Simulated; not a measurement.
**What other settings do to the phonons of TiSi (model cell, started as wurtzite)**

Aim: a phonon run on TiSi (model cell, started as wurtzite) at the usual settings, then tests of other inputs against it.

Method: DFT LDA, scalar-relativistic, plane waves, PAW.

The structure was built from a prototype and need not be the compound's stable phase.

## (1) The starting structure

Symmetry: P6_3/mmc, No. 194, hexagonal system. The conventional cell has a = 4.304 Å, b = 4.304 Å, c = 4.862 Å, α = 90.00°, β = 90.00°, γ = 120.00°. Nearest to Ti lie 5 Si at 2.43 to 2.49 Å. Nearest to Si lie 5 Ti at 2.43 to 2.49 Å. Farther neighbours are not listed.

## (2) Modes at Γ

The cell comes from relaxations at this level that are not shown. The zone centre comes first: it holds the modes that light can see, as far as symmetry allows. No field response is asked, since the mesh shows no gap.

input.yaml

```yaml
crystal:
  lattice:
    - [4.3043016265, 0.0, 0.0]
    - [-2.1521508133, 3.7276345541, 0.0]
    - [0.0, 0.0, 4.861953728]
  atoms:
    - { symbol: Ti, position: [0.3333333333, 0.6666666667, -0.0625] }
    - { symbol: Ti, position: [0.6666666667, 0.3333333333, 0.4375] }
    - { symbol: Si, position: [0.3333333333, 0.6666666667, 0.4375] }
    - { symbol: Si, position: [0.6666666667, 0.3333333333, 0.9375] }
kpoints:
  mp_grid: { grid: [12, 12, 8] }
hamiltonian:
  xc: lda
scf:
  occupations: { method: methfessel_paxton, width: 0.15 }
output:
  eigenvalues: true
phonons:
  method: dfpt
```

Launch:

```console
> dft run input.yaml --threads 4 --pin off --max-ram 7168MiB --backend cpu --events-out ev --progress --plain --runs-dir out
```

Numbers of over 12 decimals in the logs are rounded to 6 here.

The program printed:

```text
zone centre: on kpoints.mp_grid the ground state, and the responses unless they are solved on pairs of k-points, stand on 215 of the mesh's 1152 k-points, reduced under 4 symmetry operations, with k and −k counted as one. Each operation leaves every solved displacement unchanged or reverses it
Engine: dft, aarch64-unknown-linux-gnu
Pseudopotentials: kind: paw
Pseudopotential: Ti, paw, valence charge 12, recommended cutoff 420 eV (normal), Ti.paw
Pseudopotential: Si, paw, valence charge 4, recommended cutoff 420 eV (normal), Si.paw
Functional definition: SPW92
  exchange = slater_x
  correlation = pw_c
Crystal: 4 atoms, lattice volume = 78.009 Å³
Basis set: ecut = 420 eV, 1511 PW (Γ), exchange–correlation on 60×60×80 points (8 copies of the dense FFT grid, shifted against one another)
Bands: 20, of which v1, the nominal top of the filled ones, is band 16 counted from 1 (15 counted from 0)
Symmetry: 24 space group operations
k-points: 215 of 1152 (irreducible under 4 space group operations, time reversal used)
Non-local potential: Ti, projectors of the file, l = 0: 3, l = 1: 2, l = 2: 3, l = 3: 1
Non-local potential: Si, projectors of the file, l = 0: 2, l = 1: 2, l = 2: 2
PAW form: soft (Blöchl's): semilocal exchange-correlation on the pseudo side does not see the compensation charge
PAW frozen core: Ti, regenerated for the run's functional, and the local potential with it (the file was generated under x = pbe(κ = 0.804, μ = 0.219515), c = pbe(β = 0.066725))
PAW frozen core: Si, regenerated for the run's functional, and the local potential with it (the file was generated under x = pbe(κ = 0.804, μ = 0.219515), c = pbe(β = 0.066725))
PAW one-centre angular grid: Ti, 590 points (default); XC on 64 Gauss nodes
PAW one-centre angular grid: Si, 110 points (default); XC on 64 Gauss nodes
Initial density: superposition of atomic densities (neutral atoms: chi_scale 0, normalization atom), corrected by the library's trained network
Initial wavefunctions: pseudopotential atomic-orbital guess
Functional: x = slater, c = lda
SCF iter   1: F=—  HF=-6118.170482 eV  |F-HF|=—  |Δ(HF+E_count)|=         —  Δρ=6.95e-3  dr2=2.70e-2  ethr=1.77e-3  ⟨swp⟩=5.0  Hψ=19859  notcnv=0
preconditioner: auto → Kerker (q_TF=auto, 2.352 Å⁻¹)  [metal: Δε(μ)=0.045 eV  Ē_g=4.254 eV  σ=0.150 eV  W_gap=0.24  n_scr=20 (ndim 8)  ℏωp=16.8 eV  f_vac=0.001  D(μ)=0.58/eV (n_scr^D=0)]
SCF iter   2: F=—  HF=-6118.162934 eV  |F-HF|=—  |Δ(HF+E_count)|=   7.55e-3  S|Δr|=    0.00e0  Δρ=3.55e-3  dr2=8.43e-3  ethr=8.44e-5  ⟨swp⟩=1.0  Hψ=6020  notcnv=0
SCF iter   3: F=—  HF=-6118.160533 eV  |F-HF|=—  |Δ(HF+E_count)|=   2.40e-3  S|Δr|=    0.00e0  Δρ=6.41e-4  dr2=2.49e-4  ethr=2.64e-5  ⟨swp⟩=2.2  Hψ=6358  notcnv=0
SCF iter   4: F=—  HF=-6118.160500 eV  |F-HF|=—  |Δ(HF+E_count)|=   3.29e-5  S|Δr|=    0.00e0  Δρ=2.66e-4  dr2=8.45e-5  ethr=7.77e-7  ⟨swp⟩=2.2  Hψ=6782  notcnv=0
SCF iter   5: F=—  HF=-6118.160482 eV  |F-HF|=—  |Δ(HF+E_count)|=   1.85e-5  S|Δr|=    0.00e0  Δρ=6.11e-5  dr2=4.81e-6  ethr=2.64e-7  ⟨swp⟩=2.0  Hψ=5641  notcnv=0
SCF iter   6: F=—  HF=-6118.160480 eV  |F-HF|=—  |Δ(HF+E_count)|=   2.12e-6  S|Δr|=    0.00e0  Δρ=1.77e-5  dr2=4.68e-7  ethr=1.50e-8  ⟨swp⟩=2.3  Hψ=5678  notcnv=0
SCF iter   7: F=—  HF=-6118.160480 eV  |F-HF|=—  |Δ(HF+E_count)|=   3.51e-8  S|Δr|=    0.00e0  Δρ=5.65e-6  dr2=3.37e-8  ethr=1.46e-9  ⟨swp⟩=2.4  Hψ=5850  notcnv=0
SCF iter   8: F=—  HF=-6118.160480 eV  |F-HF|=—  |Δ(HF+E_count)|=   1.03e-8  S|Δr|=    0.00e0  Δρ=9.15e-7  dr2=4.52e-10  ethr=1.05e-10  ⟨swp⟩=2.0  Hψ=5739  notcnv=0
SCF iter   9: F=—  HF=-6118.160480 eV  |F-HF|=—  |Δ(HF+E_count)|=  3.94e-10  S|Δr|=    0.00e0  Δρ=2.27e-7  dr2=4.36e-11  ethr=1.41e-12  ⟨swp⟩=2.1  Hψ=6132  notcnv=0
SCF iter  10: F=-6118.160480 eV  HF=-6118.160480 eV  |F-HF|=1.82e-12  |Δ(HF+E_count)|=  1.82e-12  S|Δr|=    0.00e0  Δρ=3.84e-8  dr2=1.26e-12  ethr=1.00e-12  ⟨swp⟩=5.4  Hψ=17502  notcnv=0
SCF 1 converged in 10 iterations: F = -6118.160480 eV  dr2 = 1.26e-12
  greatest PAW one-centre occupation: 0.999 electrons in one spin orbital (limit 2), on the Ti atom at site 1 (counted from 0), in its partial waves of l = 0
DFPT response loops at Γ: preconditioner auto → Kerker (q_TF=auto, 2.352 Å⁻¹) (partly filled bands, converged f_vac=0.000); β = 1.00, the filter's whole step (`scf.mixing.beta` (0.50) is not read by the response loops under this deck's `scf.mixing.preconditioner`; to damp them name `kerker` or `kerker_dos`, under which they read `scf.mixing.beta`, and type it under 1.00, their step now; both keys bind the ground state too); Broyden in place of MSR1
SCF converged after 10 iterations
Stability not checked: this state was not tested for a lower state beside it, because cold or Methfessel-Paxton smearing, or corrected tetrahedra, fill the levels in a way that the test cannot read (fill_not_monotonic; see scf.lower_state_search)
Free energy (F): -6118.160480 eV
Harris-Foulkes:  -6118.160480 eV  (|F-HF|=1.82e-12)
Internal energy: -6118.162386 eV  (E = F + TS)
E sigma→0 (E₀):  -6118.160956 eV
Entropy (-TS):   0.001906 eV (0.477 meV/atom)
Fermi energy:    8.030720 eV
--- Per-component energies (eV) ---
  E_band       = -403.295690
  E_kinetic    = 627.663145
  E_local      = -2384.906845  (includes V_loc(G=0)·N_el)
  E_nonlocal   = 81.246949
  E_hartree    = 980.468027
  E_xc         = -303.783067
  E_vxc        = -338.425574  (∫ρ·V_xc dr)
  E_paw        = -2970.896925  (= ΣΔE_a)
  E_vpaw       = -349.809575  (= ΣTr[D̂ρ^β])
  E_aug_tail   = 0.000209  (compensation charges beyond the density's cutoff)
  E_ewald      = -2148.774441
  E_core_change = 0.820562  (= ΣΔE_core)
  E_smearing   = 0.001906  (= −TS)
  E_closure    = -0.000000  (closes the sum)
  Σ components = -6118.160480   (vs F -6118.160480, Δ=0.00e0)
--- Band table (eV; the first three rows and the last of 215) ---
  k-point 0: bands = [... 12 lower, 6.4683, 6.9118, 6.9118, 8.2370, 8.2370, 8.8832, 10.0456, 10.0456]
  k-point 1: bands = [... 12 lower, 6.4352, 6.7906, 6.7906, 8.4405, 8.4405, 8.6399, 10.1019, 10.1019]
  k-point 2: bands = [... 12 lower, 6.3623, 6.5710, 6.5710, 7.9931, 8.8924, 8.8924, 10.1900, 10.1900]
  k-point 214: bands = [... 12 lower, 6.2594, 6.2594, 7.3123, 7.3123, 8.7772, 8.7772, 9.8272, 9.8272]
--- Phonons (Γ-DFPT): 4 representative perturbations + reference, on 215 of 1152 k-points (Σ response iterations 12) ---
  k mesh reduced under 4 symmetry operations, with k and −k counted as one. Each operation leaves every solved displacement unchanged or reverses it
  ASR residual: 1.805e-5 → 0.000e0 eV/Å²; symmetrization residual: 4.343e-6 eV/Å²
  ASR residual per site (eV/Å²): 1.81e-5 1.81e-5 6.20e-6 6.20e-6
  Γ frequencies (cm⁻¹): 0.00 0.00 0.00 118.43 167.98 167.98 343.94 343.94 368.09 368.09 440.28 451.15
  non-analytic LO–TO correction: not included (Born effective charges unavailable; polar crystals: no LO–TO splitting at Γ)
```

It took 47 s on 4 threads of Arm Neoverse V1, shared host; peak memory 1.5 GiB.

The column dr2 measures how far the density is from self-consistency, as an energy; F and HF (Harris–Foulkes) agree once it is small.

This step gave:

| Property | Result |
| --- | --- |
| volume per atom | 19.50 Å³ |
| gap on the k-mesh | 0 eV |
| sum-rule residual before enforcement | 1.81e-5 eV/Å² |
| point group | 6/mmm |
| highest optical mode at the zone centre (no LO-TO term) | 451.1 cm⁻¹ |
| lowest optical zone-centre mode | 118.4 cm⁻¹ |

Patterns of degenerate modes are one choice out of their space. The modes at Γ (shares of kinetic energy by element, %):

| mode | frequency (cm⁻¹) | symmetry | Ti % | Si % |
| --- | --- | --- | --- | --- |
| 1 | 0.0 | acoustic | 63 | 37 |
| 2 | 0.0 | acoustic | 63 | 37 |
| 3 | 0.0 | acoustic | 63 | 37 |
| 4 | 118.4 | B1g | 64 | 36 |
| 5 | 168.0 | E2g | 65 | 35 |
| 6 | 168.0 | E2g | 65 | 35 |
| 7 | 343.9 | E2g | 35 | 65 |
| 8 | 343.9 | E2g | 35 | 65 |
| 9 | 368.1 | E1u | 37 | 63 |
| 10 | 368.1 | E1u | 37 | 63 |
| 11 | 440.3 | A2u | 37 | 63 |
| 12 | 451.1 | B1g | 36 | 64 |

Displacements in mode 4 (118.4 cm⁻¹), the largest set to 1:
```
Ti1  0.00  0.00  1.00
Ti2  0.00  0.00 -1.00
Si3  0.00  0.00  0.98
Si4  0.00  0.00 -0.98
```

Displacements in mode 5 (168.0 cm⁻¹), the largest set to 1:
```
Ti1 -0.09  1.00  0.00
Ti2  0.09 -1.00  0.00
Si3  0.09 -0.95  0.00
Si4 -0.09  0.95  0.00
```

Before it was imposed, the acoustic sum rule was missed by 1.8e-5 eV/Å². Small misses are needed for a sound result but don't prove that mesh and cutoff are converged. The lowest optical mode is real, 118 cm⁻¹.

## (3) Response at finite wavevector

Stability and thermal properties need the whole zone. Linear response on a 2×2×2 q mesh gives force constants as far as a supercell of that size would.

input.yaml: that of step 2 with these lines changed.

```diff
@@ -20 +20,9 @@
   method: dfpt
+  qmesh: [2, 2, 2]
+  temperatures: { t_max: 1000, t_step: 50 }
+  qpath:
+    path:
+      - [[0.0, 0.0, 0.0], [0.5, 0.0, 0.0], [0.33333333, 0.33333333, 0.0], [0.0, 0.0, 0.0], [0.0, 0.0, 0.5], [0.5, 0.0, 0.5], [0.33333333, 0.33333333, 0.5], [0.0, 0.0, 0.5]]
+      - [[0.5, 0.0, 0.5], [0.5, 0.0, 0.0]]
+      - [[0.33333333, 0.33333333, 0.5], [0.33333333, 0.33333333, 0.0]]
+    npoints: 10
```

The program printed:

```text
Warning: phonons: the dynamical matrix that this run interpolates holds no multipole term above the dipole-dipole one, and a site of this crystal is no centre of inversion, so its interpolated transverse optical and acoustic branches and sound speeds can stay off near Gamma, and the density of states and the thermodynamics with them. What a run solves at a wave vector of phonons.qpoints, Gamma apart, where the deck admits one, is free of this, and under fd what a larger phonons.supercell samples
[...]
Crystal: 4 atoms, lattice volume = 78.009 Å³
Basis set: ecut = 420 eV, 1511 PW (Γ), exchange–correlation on 60×60×80 points (8 copies of the dense FFT grid, shifted against one another)
Bands: 20, of which v1, the nominal top of the filled ones, is band 16 counted from 1 (15 counted from 0)
Symmetry: 24 space group operations
k-points: 95 of 1152
[...]
SCF iter   1: F=—  HF=-6118.170470 eV  |F-HF|=—  |Δ(HF+E_count)|=         —  Δρ=6.95e-3  dr2=2.70e-2  ethr=1.77e-3  ⟨swp⟩=5.1  Hψ=8776  notcnv=0
[...]
SCF iter  10: F=-6118.160480 eV  HF=-6118.160480 eV  |F-HF|=9.09e-13  |Δ(HF+E_count)|=  4.55e-12  S|Δr|=    0.00e0  Δρ=3.87e-8  dr2=1.28e-12  ethr=1.00e-12  ⟨swp⟩=5.4  Hψ=7783  notcnv=0
SCF 1 converged in 10 iterations: F = -6118.160480 eV  dr2 = 1.28e-12
[...]
iter 1 solved again at ethr=2.91e-8 eV; its pass at ethr=3.10e-3 eV (dr2=9.30e-6 eV) is discarded
SCF iter   1: F=—  HF=-6118.160481 eV  |F-HF|=—  |Δ(HF+E_count)|=         —  Δρ=2.36e-7  dr2=3.98e-11  ethr=2.91e-8  ⟨swp⟩=4.0  Hψ=14663  notcnv=0
eigensolver tolerance schedule: the retry pair's looser diagonalisation over-reported the residual by 233504.98 of it (diagonalisation noise at an unbounded share of the residual, at the tolerance the schedule requests for it); recorded, not acted on — ethr = c·dr2/N_el stays at c = 1.0e-1
[...]
SCF iter   2: F=—  HF=-6118.160480 eV  |F-HF|=—  |Δ(HF+E_count)|=   1.45e-6  S|Δr|=    0.00e0  Δρ=1.38e-7  dr2=1.42e-11  ethr=1.00e-12  ⟨swp⟩=3.1  Hψ=4410  notcnv=0
SCF iter   3: F=-6118.160480 eV  HF=-6118.160480 eV  |F-HF|=2.73e-12  |Δ(HF+E_count)|=  2.73e-12  S|Δr|=    0.00e0  Δρ=7.78e-8  dr2=4.18e-12  ethr=1.00e-12  ⟨swp⟩=2.3  Hψ=4006  notcnv=0
SCF 2 converged in 3 iterations: F = -6118.160480 eV  dr2 = 4.18e-12
phonons: the bands overlap, so this run is a metal and interpolates without the dipole-dipole term. If the crystal is really an insulator or semiconductor, its LO-TO splitting is missing
NSCF: frozen V_eff on 95 k-points
[...]
DFPT response loops at q = (0, 0, 0) (fractional): preconditioner auto → Kerker (q_TF=auto, 2.352 Å⁻¹) (partly filled bands, converged f_vac=0.000); β = 1.00, the filter's whole step (`scf.mixing.beta` (0.50) is not read by the response loops under this deck's `scf.mixing.preconditioner`; to damp them name `kerker` or `kerker_dos`, under which they read `scf.mixing.beta`, and type it under 1.00, their step now; both keys bind the ground state too); Broyden in place of MSR1
[...]
SCF converged after 10 iterations
[...]
Free energy (F): -6118.160480 eV
[...]
Internal energy: -6118.162386 eV  (E = F + TS)
E sigma→0 (E₀):  -6118.160956 eV
Entropy (-TS):   0.001906 eV (0.477 meV/atom)
Fermi energy:    8.030720 eV
[...]
--- Band table (eV; the first three rows and the last of 95) ---
  k-point 0: bands = [... 12 lower, 6.4683, 6.9118, 6.9118, 8.2370, 8.2370, 8.8832, 10.0456, 10.0456]
  k-point 1: bands = [... 12 lower, 6.4352, 6.7906, 6.7906, 8.4405, 8.4405, 8.6399, 10.1019, 10.1019]
  k-point 2: bands = [... 12 lower, 6.3623, 6.5710, 6.5710, 7.9931, 8.8924, 8.8924, 10.1900, 10.1900]
  k-point 94: bands = [... 12 lower, 6.0292, 6.0292, 7.4649, 7.4649, 8.5281, 8.5281, 10.0060, 10.0060]
--- Phonons (Γ-DFPT): 4 representative perturbations + reference (Σ response iterations 12) ---
  ASR residual: 2.269e-5 → 0.000e0 eV/Å²; symmetrization residual: 4.315e-6 eV/Å²
  ASR residual per site (eV/Å²): 2.27e-5 2.27e-5 6.48e-6 6.48e-6
[...]
--- Phonons (arbitrary-q DFPT): 4 irreducible q on the 2×2×2 mesh ---
  q = [0.0000, 0.0000, 0.0000] (star 1, of the zone-centre solve; hermiticity 6.38e-7, symmetrization 2.45e-11): -0.00 0.00 0.00 118.43 167.98 167.98 343.94 343.94 368.09 368.09 440.28 451.15
  q = [0.0000, 0.0000, -0.5000] (star 1, 4 solved perturbations in 620 linear systems a pass and spin channel, the states on 215 of 1152 k-point pairs; hermiticity 4.91e-7, symmetrization 7.99e-10): 96.88 96.88 96.88 96.88 292.57 292.57 356.39 356.39 356.39 356.39 361.34 361.34
  q = [0.0000, -0.5000, 0.0000] (star 3, 6 solved perturbations on 215 of 1152 k-point pairs; hermiticity 3.32e-7, symmetrization 5.61e-11): -21.42 76.52 106.43 157.28 205.38 221.27 320.61 326.67 353.21 384.70 447.25 455.81
[...]
sum rule: each row above includes the acoustic sum rule's correction from the zone centre's row sums; it moved no ω² by more than (0.36 cm⁻¹)²
  mesh force constants: q→R imaginary residual 2.79e-17; ASR residual 2.269e-5 → 0.000e0 eV/Å²; symmetrization residual 7.105e-15 eV/Å²
  interpolated dispersion: 93 rows × 12 modes
  density of states and harmonic sums: on the 18×18×14 q-mesh, interpolated from the force constants of a 2×2×2 supercell (no non-analytic term)
  largest difference from the sums on the solved wave vectors: F 1.53e-1 eV, S 2.11e-4 and C_V 5.75e-5 eV/K
  zero-point energy: 0.196112 eV/cell   skipped modes (ω ≤ 0): 35, of them read as no rigid motion or as one in doubt: 32 (8.267e-2 modes/cell left out, lowest -21.42 cm⁻¹)   left out of the sums: 6.94e-3 of the cell's modes: C_V's classical limit lies that fraction below 3 k_B per atom; for a crystal, a wire or a layer, F and S can be off by more, and a phonons.interpolated_qmesh denser along its periods is the remedy for the sampling
```

Elapsed: 3 min, on 4 threads; peak memory 1.1 GiB; 11 min of CPU time.

Numbers from this step:

| Item | Value |
| --- | --- |
| sum-rule residual before enforcement | 2.27e-5 eV/Å² |
| lowest frequency on the path | -21.42 cm⁻¹ |
| highest frequency on the path or at a solved wavevector | 455.8 cm⁻¹ |
| lowest mode on the q mesh (acoustic modes at Γ apart) | -21.42 cm⁻¹ |

Frequencies (cm⁻¹) solved at each irreducible wavevector; negative means imaginary. Frequencies by wavevector, by row:

| q in reciprocal lattice units | star | mode 1 | mode 2 | mode 3 | mode 4 | mode 10 | mode 11 | mode 12 |
| --- | --- | --- | --- | --- | --- | --- | --- | --- |
| 0 0 0 | 1 | 0 | 0 | 0 | 118.4 | 368.1 | 440.3 | 451.1 |
| 0 0 -0.5 | 1 | 96.9 | 96.9 | 96.9 | 96.9 | 356.4 | 361.3 | 361.3 |
| 0 -0.5 0 | 3 | -21.4 | 76.5 | 106.4 | 157.3 | 384.7 | 447.2 | 455.8 |
| 0 -0.5 -0.5 | 3 | 89.2 | 89.2 | 204.7 | 204.7 | 366.9 | 369.6 | 369.6 |

Symmetry leaves 4 wavevectors to solve. The lowest mode among them, the acoustic zeros apart, lies at q = (0, -0.5, 0) and is imaginary, 21.4i cm⁻¹, so the energy falls along it.

## (4) Test: Raman by displacements

The change under test: Raman by displacements. Against the base run the input also has a cap on SCF iterations.

input.yaml, the sections that differ from step 3:

```yaml
scf:
  occupations: { method: methfessel_paxton, width: 0.15 }
  max_iter: 60
phonons:
  method: fd
  supercell: [1, 1, 1]
  raman: true
# crystal, kpoints, hamiltonian, output: as in step 3
```

The program printed:

```text
Error: invalid value for `phonons.raman`: set with method: fd — Raman tensors are formed of the response to a field inside a basis, which finite displacements do not solve; remove raman or use method: dfpt
```

Wall time 0.03 s (4 threads); peak memory 0.031 GiB.

The input was rejected at the start.

The program's message: “Error: invalid value for `phonons.raman`: set with method: fd — Raman tensors are formed of the response to a field inside a basis, which finite displacements do not solve; remove raman or use method: …”

The fault put into the input: Raman tensors asked of finite displacements.

(Continued in part 2 of 2.)

[Logs are printed without paths, hosts, clocks, repeated set-up lines and the standing remarks that a program may print on its own settings, such as how far it seeks lower states.]

[Hosts, paths, dates, database ids (printed as entryN), source tags and the programs' standing remarks are cut or masked in the printed files.]
